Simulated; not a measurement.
# Starting-point dependence of the GW gap of MgO (4H polytype) (P6_3mc)

Aim: G0W0 for MgO (4H polytype) (P6_3mc) on several starting functionals, at one mesh, band count and screening cutoff.

Calculated with an electronic-structure code; G0W0 on several functionals, plane waves, PAW.

The structure was built from a prototype and need not be the compound's stable phase.

In doubt: masses and optical values from hybrid runs of this build are listed as unsure (steps 3, 4), which bears on the screening that GW takes from such a start.

### Step 1. Set-up

The structure is hexagonal, space group P6_3mc (No. 186). The conventional cell has a = 3.216 Å, b = 3.216 Å, c = 10.283 Å, α = 90.00°, β = 90.00°, γ = 120.00°. Nearest to Mg lie 4 O at 1.95 to 1.97 Å. Nearest to Mg lie 4 O at 1.95 to 1.96 Å. O has 4 Mg at 1.96 to 1.97 Å nearest. Nearest to O lie 4 Mg at 1.95 Å. Farther neighbours and most contacts between anions are not listed.

The structure was relaxed with LDA. This is not the form that MgO usually takes at ambient conditions. The runs that relaxed it are not among those shown.

### Step 2. G0W0 on LDA

Now the one-shot GW correction: screening in the RPA, then the self-energy of the levels asked for. This step takes PAW set soft_1 files.

This step: G0W0 on LDA, plane waves, PAW; PAW set soft_1.

input.yaml reads:

```yaml
crystal:
  lattice:
    - [3.2156474705, 0.0, 0.0]
    - [-1.6078237353, 2.7848323991, 0.0]
    - [0.0, 0.0, 10.2832698745]
  atoms:
    - { symbol: Mg, position: [0.0, 0.0, -0.0022218417] }
    - { symbol: Mg, position: [0.3333333333, 0.6666666667, 0.2491126581] }
    - { symbol: Mg, position: [0.0, 0.0, 0.4977781583] }
    - { symbol: Mg, position: [0.6666666667, 0.3333333333, 0.7491126581] }
    - { symbol: O, position: [0.0, 0.0, 0.1892272191] }
    - { symbol: O, position: [0.3333333333, 0.6666666667, 0.4388819645] }
    - { symbol: O, position: [0.0, 0.0, 0.6892272191] }
    - { symbol: O, position: [0.6666666667, 0.3333333333, 0.9388819645] }
kpoints:
  mp_grid: { grid: [6, 6, 2] }
hamiltonian:
  xc: lda
  pseudopotentials: { kind: paw, paw: { folder: soft_1 }, xc_functional: pbe }
scf:
  occupations: { method: fixed }
gw:
  n_empty_bands: 274
  ecut_chi: 120.0
  qp_bands: [v2, c2]
  qp_kpoints: band_edges
  screening: { model: contour_deformation }
```

Started as:

```sh
> dft run input.yaml --threads 4 --pin off --max-ram 17510MiB --backend cpu --events-out ev --progress --plain --runs-dir out
```

Numbers of over 12 decimals in the logs are rounded to 6 here.

What it wrote:

```text
Engine: dft, aarch64-unknown-linux-gnu
Pseudopotentials: kind: paw
Pseudopotential: Mg, paw, valence charge 10, recommended cutoff 420 eV (normal), soft_1/Mg.paw
Pseudopotential: O, paw, valence charge 6, recommended cutoff 420 eV (normal), soft_1/O.paw
Functional definition: SPW92
  exchange = slater_x
  correlation = pw_c
Crystal: 8 atoms, lattice volume = 92.087 Å³
Basis set: ecut = 420 eV, 1823 PW (Γ)
Bands: 40, of which v1, the nominal top of the filled ones, is band 32 counted from 1 (31 counted from 0)
Symmetry: 12 space group operations
Space group: P63mc (ITA 186), of the structure as read, at distance tolerance 4.5e-5 Å
k-points: 14 of 72
Non-local potential: Mg, projectors of the file, l = 0: 3, l = 1: 2, l = 2: 1
Non-local potential: O, projectors of the file, l = 0: 2, l = 1: 2, l = 2: 1
PAW form: soft (Blöchl's): semilocal exchange-correlation on the pseudo side does not see the compensation charge
PAW frozen core: Mg, regenerated for the run's functional, and the local potential with it (the file was generated under x = pbe(κ = 0.804, μ = 0.219515), c = pbe(β = 0.066725))
PAW frozen core: O, regenerated for the run's functional, and the local potential with it (the file was generated under x = pbe(κ = 0.804, μ = 0.219515), c = pbe(β = 0.066725))
PAW one-centre angular grid: Mg, 110 points (default); XC on 64 Gauss nodes
PAW one-centre angular grid: O, 110 points (default); XC on 64 Gauss nodes
Initial density: superposition of atomic densities (chi_scale 0.1, normalization cell, long waves kept (reshape's long-wave potential 0.00 eV rms))
Initial wavefunctions: pseudopotential atomic-orbital guess
Functional: x = slater, c = lda
SCF iter   1: F=—  HF=-9839.929460 eV  |F-HF|=—  |Δ(HF+E_count)|=         —  Δρ=6.64e-2  dr2=3.40e0  ethr=3.10e-3  ⟨swp⟩=4.6  Hψ=2092  notcnv=0  defer=79
preconditioner: auto → Resta (q_TF=auto, 2.568 Å⁻¹)  ε∞=3.3  [insulator: Δε(μ)=4.017 eV  Ē_g=14.446 eV  n_scr=38 (ndim 8)  ℏωp=21.9 eV  f_vac=0.000  ε∞_Penn≈3.3]
SCF iter   2: F=—  HF=-9839.187377 eV  |F-HF|=—  |Δ(HF+E_count)|=   7.42e-1  Δρ=3.56e-2  dr2=1.04e0  ethr=3.10e-3  ⟨swp⟩=2.4  Hψ=998  notcnv=0  defer=73
SCF iter   3: F=—  HF=-9838.991077 eV  |F-HF|=—  |Δ(HF+E_count)|=   1.96e-1  Δρ=9.17e-3  dr2=9.06e-2  ethr=1.63e-3  ⟨swp⟩=2.9  Hψ=924  notcnv=0  defer=79
SCF iter   4: F=—  HF=-9838.976224 eV  |F-HF|=—  |Δ(HF+E_count)|=   1.49e-2  Δρ=4.79e-3  dr2=1.49e-2  ethr=1.42e-4  ⟨swp⟩=2.0  Hψ=754  notcnv=0  defer=83
SCF iter   5: F=—  HF=-9838.973413 eV  |F-HF|=—  |Δ(HF+E_count)|=   2.81e-3  Δρ=9.84e-4  dr2=5.58e-4  ethr=2.33e-5  ⟨swp⟩=2.0  Hψ=732  notcnv=0  defer=84
SCF iter   6: F=—  HF=-9838.973826 eV  |F-HF|=—  |Δ(HF+E_count)|=   4.13e-4  Δρ=4.14e-4  dr2=1.17e-4  ethr=8.72e-7  ⟨swp⟩=2.0  Hψ=725  notcnv=0  defer=84
SCF iter   7: F=—  HF=-9838.973803 eV  |F-HF|=—  |Δ(HF+E_count)|=   2.31e-5  Δρ=7.21e-5  dr2=2.61e-6  ethr=1.82e-7  ⟨swp⟩=2.0  Hψ=716  notcnv=0  defer=53
SCF iter   8: F=—  HF=-9838.973807 eV  |F-HF|=—  |Δ(HF+E_count)|=   3.32e-6  Δρ=1.19e-5  dr2=1.34e-7  ethr=4.08e-9  ⟨swp⟩=2.1  Hψ=696  notcnv=0  defer=51
SCF iter   9: F=-9838.973807 eV  HF=-9838.973807 eV  |F-HF|=2.55e-11  |Δ(HF+E_count)|=   4.68e-8  Δρ=2.40e-6  dr2=4.77e-9  ethr=1.56e-10  ⟨swp⟩=9.1  Hψ=2136  notcnv=0
SCF 1 converged in 9 iterations: F = -9838.973807 eV  dr2 = 4.77e-9
  greatest PAW one-centre occupation: 1.000 electrons in one spin orbital (limit 2), on the Mg atom at site 1 (counted from 0), in its partial waves of l = 1
NSCF: frozen V_eff on 14 k-points
G₀W₀ screening: q 1/14
[... further progress lines ...]
SCF converged after 9 iterations
Free energy (F): -9838.973807 eV
Harris-Foulkes:  -9838.973807 eV  (|F-HF|=2.55e-11)
Internal energy: -9838.973807 eV  (E = F + TS)
E sigma→0 (E₀):  -9838.973807 eV
Fermi energy:    4.611325 eV
--- Per-component energies (eV) ---
  E_band       = -1335.786040
  E_kinetic    = 966.329991
  E_local      = -7756.037300  (includes V_loc(G=0)·N_el)
  E_nonlocal   = 998.851990
  E_hartree    = 2655.257759
  E_xc         = -394.039482
  E_vxc        = -508.302978  (∫ρ·V_xc dr)
  E_paw        = -1723.422776  (= ΣΔE_a)
  E_vpaw       = -347.147582  (= ΣTr[D̂ρ^β])
  E_aug_tail   = 0.002105  (compensation charges beyond the density's cutoff)
  E_ewald      = -4586.905697
  E_core_change = 0.989603  (= ΣΔE_core)
  E_smearing   = -0.000000  (= −TS)
  E_closure    = -0.000000  (closes the sum)
  Σ components = -9838.973807   (vs F -9838.973807, Δ=0.00e0)
--- Band table (eV; the first three rows and the last of 14) ---
  k-point 0: bands = [... 28 lower, 4.3725, 4.4797, 4.4797, 4.6113, 8.3017, 10.6519, 10.7592, 13.3453, ... 4 higher]
  k-point 1: bands = [... 28 lower, 4.4453, 4.4453, 4.4453, 4.4453, 9.1441, 9.1441, 12.2688, 12.2688, ... 4 higher]
  k-point 2: bands = [... 28 lower, 4.2568, 4.2715, 4.4653, 4.5495, 9.4860, 11.1724, 11.3271, 13.7028, ... 4 higher]
  k-point 13: bands = [... 28 lower, 4.0130, 4.0130, 4.0663, 4.0663, 12.5470, 12.5470, 13.1681, 13.1681, ... 4 higher]
--- G₀W₀: contour deformation, 6 samples at zero and on the imaginary axis and 2 off it, 72 q-points, 274 empty bands' worth ---
  eigenvalues of the whole cell's RPA ε∞ on this k-mesh (on a slab, of 1 + 4πα/V) = 2.9274, 2.9274, 2.9622; static W/v taken at q = 0 is 0.340444
  gw.qp_kpoints: band_edges: 13 of 14 stored k-points solved, in 1 pass; an edge of the gap read off the rows below is read off those points alone
    valence top: of the k-points left out ik 13 came nearest to being solved in a further pass, in band 32 (counted from 1, as in the quasiparticle table): it holds the edge there only if its correction is more favourable than any solved in that band by at least 0.545 eV; those differ by 0.084 eV
    conduction bottom: of the k-points left out ik 13 came nearest to being solved in a further pass, in band 33 (counted from 1, as in the quasiparticle table): it holds the edge there only if its correction is more favourable than any solved in that band by at least 4.245 eV; those differ by 0.296 eV
    ik  band        ε_KS         Σx   Σc(E_QP)       V_xc       Z   E_QP_lin       E_QP  E_QP is
     0    31      4.4797   -25.7866     4.3941   -20.2625  0.7639     3.3310     3.3497  root
     0    32      4.6113   -25.8559     4.3670   -20.3798  0.7644     3.4846     3.5023  root
     0    33      8.3017    -7.8322    -3.3107   -12.2311  0.8402     9.3992     9.3900  root
     0    34     10.6519    -9.3072    -3.4837   -14.1301  0.8200    12.0101    11.9911  root
     1    31      4.4453   -25.7913     4.4121   -20.2396  0.7636     3.2864     3.3056  root
     1    32      4.4453   -25.7913     4.4121   -20.2396  0.7636     3.2864     3.3056  root
     1    33      9.1441    -9.1078    -3.1915   -13.4663  0.8304    10.3225    10.3111  root
     1    34      9.1441    -9.1078    -3.1915   -13.4663  0.8304    10.3225    10.3111  root
     2    31      4.4653   -25.8743     4.4252   -20.3088  0.7635     3.3059     3.3251  root
     2    32      4.5495   -25.8509     4.3961   -20.3295  0.7639     3.4058     3.4243  root
     2    33      9.4860    -9.3494    -3.2180   -13.7766  0.8277    10.7078    10.6951  root
     2    34     11.1724    -9.1799    -3.5813   -14.1407  0.8162    12.5736    12.5519  root
     3    31      4.4054   -25.8241     4.4364   -20.2355  0.7632     3.2333     3.2532  root
     3    32      4.4054   -25.8241     4.4364   -20.2355  0.7632     3.2333     3.2532  root
     3    33     10.0315    -9.5050    -3.2981   -14.0746  0.8236    11.3182    11.3030  root
     3    34     10.0315    -9.5050    -3.2981   -14.0746  0.8236    11.3182    11.3030  root
     4    31      4.3633   -25.7300     4.4445   -20.1201  0.7627     3.1773     3.1980  root
     4    32      4.3764   -25.8716     4.4596   -20.2482  0.7628     3.1923     3.2127  root
     4    33     11.3730    -8.7131    -3.6583   -13.7523  0.8178    12.7758    12.7538  root
     4    34     11.6126    -6.7743    -3.7978   -11.8650  0.8247    12.9246    12.9054  root
     5    31      4.2856   -25.7736     4.4680   -20.1265  0.7624     3.0854     3.1067  root
     5    32      4.2856   -25.7736     4.4680   -20.1265  0.7624     3.0854     3.1067  root
     5    33     11.4083    -7.9547    -3.6998   -12.9980  0.8213    12.7721    12.7517  root
     5    34     11.4083    -7.9547    -3.6998   -12.9980  0.8213    12.7721    12.7517  root
[...]
11    31      4.2604   -25.7028     4.4655   -20.0518  0.7622     3.0532     3.0750  root
    11    32      4.2604   -25.7028     4.4655   -20.0518  0.7622     3.0532     3.0750  root
    11    33     12.0352    -6.1003    -3.8841   -11.2711  0.8242    13.3416    13.3220  root
    11    34     12.0352    -6.1003    -3.8841   -11.2711  0.8242    13.3416    13.3220  root
    12    31      3.9959   -25.3362     4.4897   -19.6133  0.7610     2.7380     2.7627  root
    12    32      4.3148   -25.8502     4.4561   -20.2209  0.7624     3.1208     3.1418  root
    12    33     12.5573    -5.7027    -4.0079   -11.0024  0.8194    13.8707    13.8491  root
    12    34     12.5573    -5.7027    -4.0079   -11.0024  0.8194    13.8707    13.8491  root
```

Elapsed: 3.3 min, on 4 threads of Arm Neoverse V1, shared host; peak memory 1.4 GiB.

Numbers from this step:

- bands summed: 306
- RPA ε∞ on this mesh (eigenvalues): 2.927, 2.927, 2.962
- plane waves in the screening matrix: 265
- q-points in the mesh: 72
- G0W0 gap on the mesh: 5.888 eV
- k of the valence top: 0, 0, 0
- k of the conduction bottom: 0, 0, 0
- starting gap on the mesh: 3.690 eV
- Z at the valence top: 0.7644
- Z at the conduction bottom: 0.8402
- least direct G0W0 gap on the computed points: 5.888 eV

The gap on the mesh goes from 3.69 eV to 5.89 eV, a correction of +2.20 eV. Between the two edge states, bare exchange in place of the xc potential would open the gap by 9.87 eV, and correlation takes back 7.68 eV.

### Step 3. G0W0 on HSE06

The same correction from a different start measures what one shot leaves open.

This step: G0W0 on HSE06, plane waves, PAW; PAW set soft_1.

input.yaml: that of step 2 with these lines changed.

```diff
@@ -17,4 +17,4 @@
 hamiltonian:
-  xc: lda
-  pseudopotentials: { kind: paw, paw: { folder: soft_1 }, xc_functional: pbe }
+  xc: hse06
+  pseudopotentials: { kind: paw, paw: { folder: soft_1 } }
 scf:
```

What it wrote:

```text
[...]
davidson cushion auto → on  (no smearing: the cushion is to keep the highest requested band from converging to the state above it; pin scf.eigensolver.cushion to override)
Crystal: 8 atoms, lattice volume = 92.087 Å³
Basis set: ecut = 420 eV, 1823 PW (Γ)
Bands: 40, of which v1, the nominal top of the filled ones, is band 32 counted from 1 (31 counted from 0)
[... 1 set-up line as in the run before ...]
[...]
k-points: 14 of 72
[...]
SCF iter   1: F=—  HF=-9976.312365 eV  |F-HF|=—  |Δ(HF+E_count)|=         —  Δρ=7.24e-2  dr2=4.08e0  ethr=1.00e-1  ⟨swp⟩=7.1  Hψ=1798  notcnv=0
[...]
SCF iter   5: F=-9975.744347 eV  HF=-9975.744570 eV  |F-HF|=2.23e-4  |Δ(HF+E_count)|=   6.10e-3  Δρ=8.38e-4  dr2=4.64e-4  ethr=7.19e-6  ⟨swp⟩=3.1  Hψ=1585  notcnv=0
SCF 1 stopped early in 5 iterations: F = -9975.744347 eV  dr2 = 4.64e-4
[...]
Exchange kernel: α = 0.2500, screened, ω = 0.2079 Å⁻¹, Wigner–Seitz truncation, v(0) = 1044.3397 eV·Å³, q-mesh 6×6×2, nearest image of the exchange supercell L = 19.29 Å, pair-density grid 15×15×48, without the augmentation charges, whose exchange is taken in its separable form by FFT convolution over the k-point mesh (sized by the pseudopotential files, 20×20×72 at the most), smooth part of the exact exchange by density-matrix convolution
Frozen-core exchange: fock
SCF iter   1: F=—  HF=-9976.432896 eV  |F-HF|=—  |Δ(HF+E_count)|=         —  Δρ=7.43e-3  dr2=3.91e-2  ethr=7.24e-6  ⟨swp⟩=5.6  Hψ=2460  notcnv=0
[...]
Free energy (F): -9976.433461 eV
Frozen-core exchange: fock
[...]
Internal energy: -9976.433461 eV  (E = F + TS)
E sigma→0 (E₀):  -9976.433461 eV
Fermi energy:    3.750550 eV
[...]
--- Band table (eV; the first three rows and the last of 14) ---
  k-point 0: bands = [... 28 lower, 3.4906, 3.6097, 3.6097, 3.7505, 9.1803, 11.6198, 11.7454, 14.5246]
  k-point 1: bands = [... 28 lower, 3.5715, 3.5715, 3.5715, 3.5715, 10.0177, 10.0177, 13.3776, 13.3776]
  k-point 2: bands = [... 28 lower, 3.3683, 3.3837, 3.5905, 3.6829, 10.3735, 12.1692, 12.3477, 14.8891]
  k-point 13: bands = [... 28 lower, 3.1229, 3.1229, 3.1606, 3.1606, 13.6063, 13.6063, 14.2790, 14.2790]
  guard bands above this table: 4 of the run's 40 bands. The solve was not asked for them (output.publish_guard_bands: true or output.eigenvalues: true publishes all)
[...]
0    31      3.6097   -25.8752     3.8627   -21.4071  0.8041     3.0010     3.0044  root
     0    32      3.7505   -25.9452     3.8455   -21.5134  0.8045     3.1610     3.1641  root
     0    33      9.1803    -7.1492    -3.0938   -10.9715  0.8698     9.9115     9.9088  root
     0    34     11.6198    -8.4050    -3.1999   -12.5374  0.8547    12.5578    12.5523  root
     1    31      3.5715   -25.8748     3.8735   -21.3885  0.8039     2.9553     2.9587  root
     1    32      3.5715   -25.8748     3.8735   -21.3885  0.8039     2.9553     2.9587  root
     1    33     10.0177    -8.0865    -3.0294   -11.9372  0.8633    10.8426    10.8390  root
     1    34     10.0177    -8.0865    -3.0294   -11.9372  0.8633    10.8426    10.8390  root
[...]
12    31      3.0929   -25.4732     3.9216   -20.8531  0.8020     2.3896     2.3945  root
    12    32      3.4323   -25.9082     3.8956   -21.3720  0.8030     2.7878     2.7917  root
    12    33     13.6174    -5.1026    -3.5569    -9.4138  0.8547    14.3760    14.3717  root
    12    34     13.6174    -5.1026    -3.5569    -9.4138  0.8547    14.3760    14.3717  root
```

Wall time 4.9 min (4 threads); peak memory 1.9 GiB.

This step gave:

```
bands summed                                 : 306
RPA ε∞ on this mesh (eigenvalues)            : 2.423, 2.423, 2.446
plane waves in the screening matrix          : 265
q-points in the mesh                         : 72
G0W0 gap on the mesh                         : 6.745 eV
k of the valence top                         : 0, 0, 0
k of the conduction bottom                   : 0, 0, 0
starting gap on the mesh                     : 5.430 eV
Z at the valence top                         : 0.8045
Z at the conduction bottom                   : 0.8698
least direct G0W0 gap on the computed points : 6.745 eV
```

Against the run with 6×6×2 mesh, 274 empty bands, screening to 120 eV, PAW set soft_1 files on LDA, the gap moves by +0.86 eV, while the start moved by +1.74 eV.

### Step 4. G0W0 on PBE0

This step: G0W0 on PBE0, plane waves, PAW; PAW set soft_1.

input.yaml: that of step 3 with these lines changed.

```diff
@@ -17,3 +17,3 @@
 hamiltonian:
-  xc: hse06
+  xc: pbe0
   pseudopotentials: { kind: paw, paw: { folder: soft_1 } }
```

What it wrote:

```text
[...]
Crystal: 8 atoms, lattice volume = 92.087 Å³
Basis set: ecut = 420 eV, 1823 PW (Γ)
Bands: 40, of which v1, the nominal top of the filled ones, is band 32 counted from 1 (31 counted from 0)
[... 1 set-up line as in the run before ...]
[...]
k-points: 14 of 72
[...]
SCF iter   1: F=—  HF=-9976.311962 eV  |F-HF|=—  |Δ(HF+E_count)|=         —  Δρ=7.24e-2  dr2=4.08e0  ethr=1.00e-1  ⟨swp⟩=7.1  Hψ=1798  notcnv=0
[...]
1    33     10.3452    -8.0736    -2.9453   -11.5984  0.8709    10.9263    10.9248  root
     1    34     10.3452    -8.0736    -2.9453   -11.5984  0.8709    10.9263    10.9248  root
[...]
12    31      2.6813   -25.4749     3.7705   -21.2676  0.8126     2.2429     2.2445  root
    12    32      3.0248   -25.9103     3.7490   -21.7828  0.8133     2.6451     2.6462  root
    12    33     13.9633    -5.0879    -3.4444    -9.0496  0.8635    14.4824    14.4806  root
    12    34     13.9633    -5.0879    -3.4444    -9.0496  0.8635    14.4824    14.4806  root
[key lines of the parts left out:]
Free energy (F): -9977.424003 eV
Fermi energy:    3.351609 eV
```

It took 5.3 min on 4 threads; peak memory 1.9 GiB.

Numbers from this step:

```
bands summed                                 : 306
RPA ε∞ on this mesh (eigenvalues)            : 2.344, 2.344, 2.364
plane waves in the screening matrix          : 265
G0W0 gap on the mesh                         : 6.970 eV
k of the valence top                         : 0, 0, 0
k of the conduction bottom                   : 0, 0, 0
starting gap on the mesh                     : 6.143 eV
least direct G0W0 gap on the computed points : 6.970 eV
```

Against the run with 6×6×2 mesh, 274 empty bands, screening to 120 eV, PAW set soft_1 files on HSE06, the gap moves by +0.23 eV, while the start moved by +0.71 eV.

### Step 5. Side by side

All on the 6×6×2 mesh with 274 empty bands and screening to 120 eV. Times are wall times on 4 threads of Arm Neoverse V1, shared host, good to a factor of about two.

```
start  starting gap (eV)  shift (eV)  G0W0 gap (eV)  RPA ε∞ (harmonic mean)  Z (valence, conduction)     time
  LDA               3.69       +2.20           5.89                    2.94               0.76, 0.84  3.3 min
HSE06               5.43       +1.31           6.74                    2.43               0.80, 0.87  4.9 min
 PBE0               6.14       +0.83           6.97                    2.35               0.81, 0.88  5.3 min
```

How the two edges are built up, in eV (the quasiparticle level is the starting level plus Σx plus Σc less Vxc):

```
  run               edge  start      Σx     Σc     Vxc     Z    QP
  LDA        valence top   4.61  -25.86   4.37  -20.38  0.76  3.50
  LDA  conduction bottom   8.30   -7.83  -3.31  -12.23  0.84  9.39
HSE06        valence top   3.75  -25.95   3.85  -21.51  0.80  3.16
HSE06  conduction bottom   9.18   -7.15  -3.09  -10.97  0.87  9.91
 PBE0        valence top   3.35  -25.95   3.70  -21.92  0.81  3.02
 PBE0  conduction bottom   9.49   -7.15  -3.01  -10.66  0.88  9.99
```

For a hybrid start, Vxc holds its share of exact exchange.

### Step 6. What came out

| Quantity | Value |
| --- | --- |
| G0W0@LDA | 5.89 eV (start 3.69 eV) |
| G0W0@HSE06 | 6.74 eV (start 5.43 eV) |
| G0W0@PBE0 | 6.97 eV (start 6.14 eV) |
| known limits | not at the basis limit |

In words: The starting gaps span 2.45 eV and the G0W0 gaps 1.08 eV. Between LDA and PBE0, 1.08 eV of the 2.45 eV survives, 44 %. PBE0 screens less than LDA (ε∞ 2.35 against 2.94). Of the 1.08 eV by which its G0W0 gap is higher, the correlation part gives +0.96 eV, and exchange with the one-particle terms, which follow the orbitals, +0.12 eV. The smallest correction, +0.83 eV, is on PBE0, the start nearest to reproducing itself. Bands and cutoff are finite, so the gap is not at the basis limit. The miss can reach some tenths of an eV and take either sign; the mesh is an error of its own.

[Paths, hosts, dates, memory and timing lines, banners, echoed tables and standing remarks are left out of the program output.]

[Logs are printed without paths, hosts, clocks, repeated set-up lines and the standing remarks that a program may print on its own settings, such as how far it seeks lower states.]

[Runs of the session that timed out or met a known fault of the program may be left out.]

[Cells called generated may have been cut or substituted from an entry of the Crystallography Open Database or the Materials Project.]

[Hosts, paths, dates, database ids (printed as entryN), source tags and the programs' standing remarks are cut or masked in the printed files.]
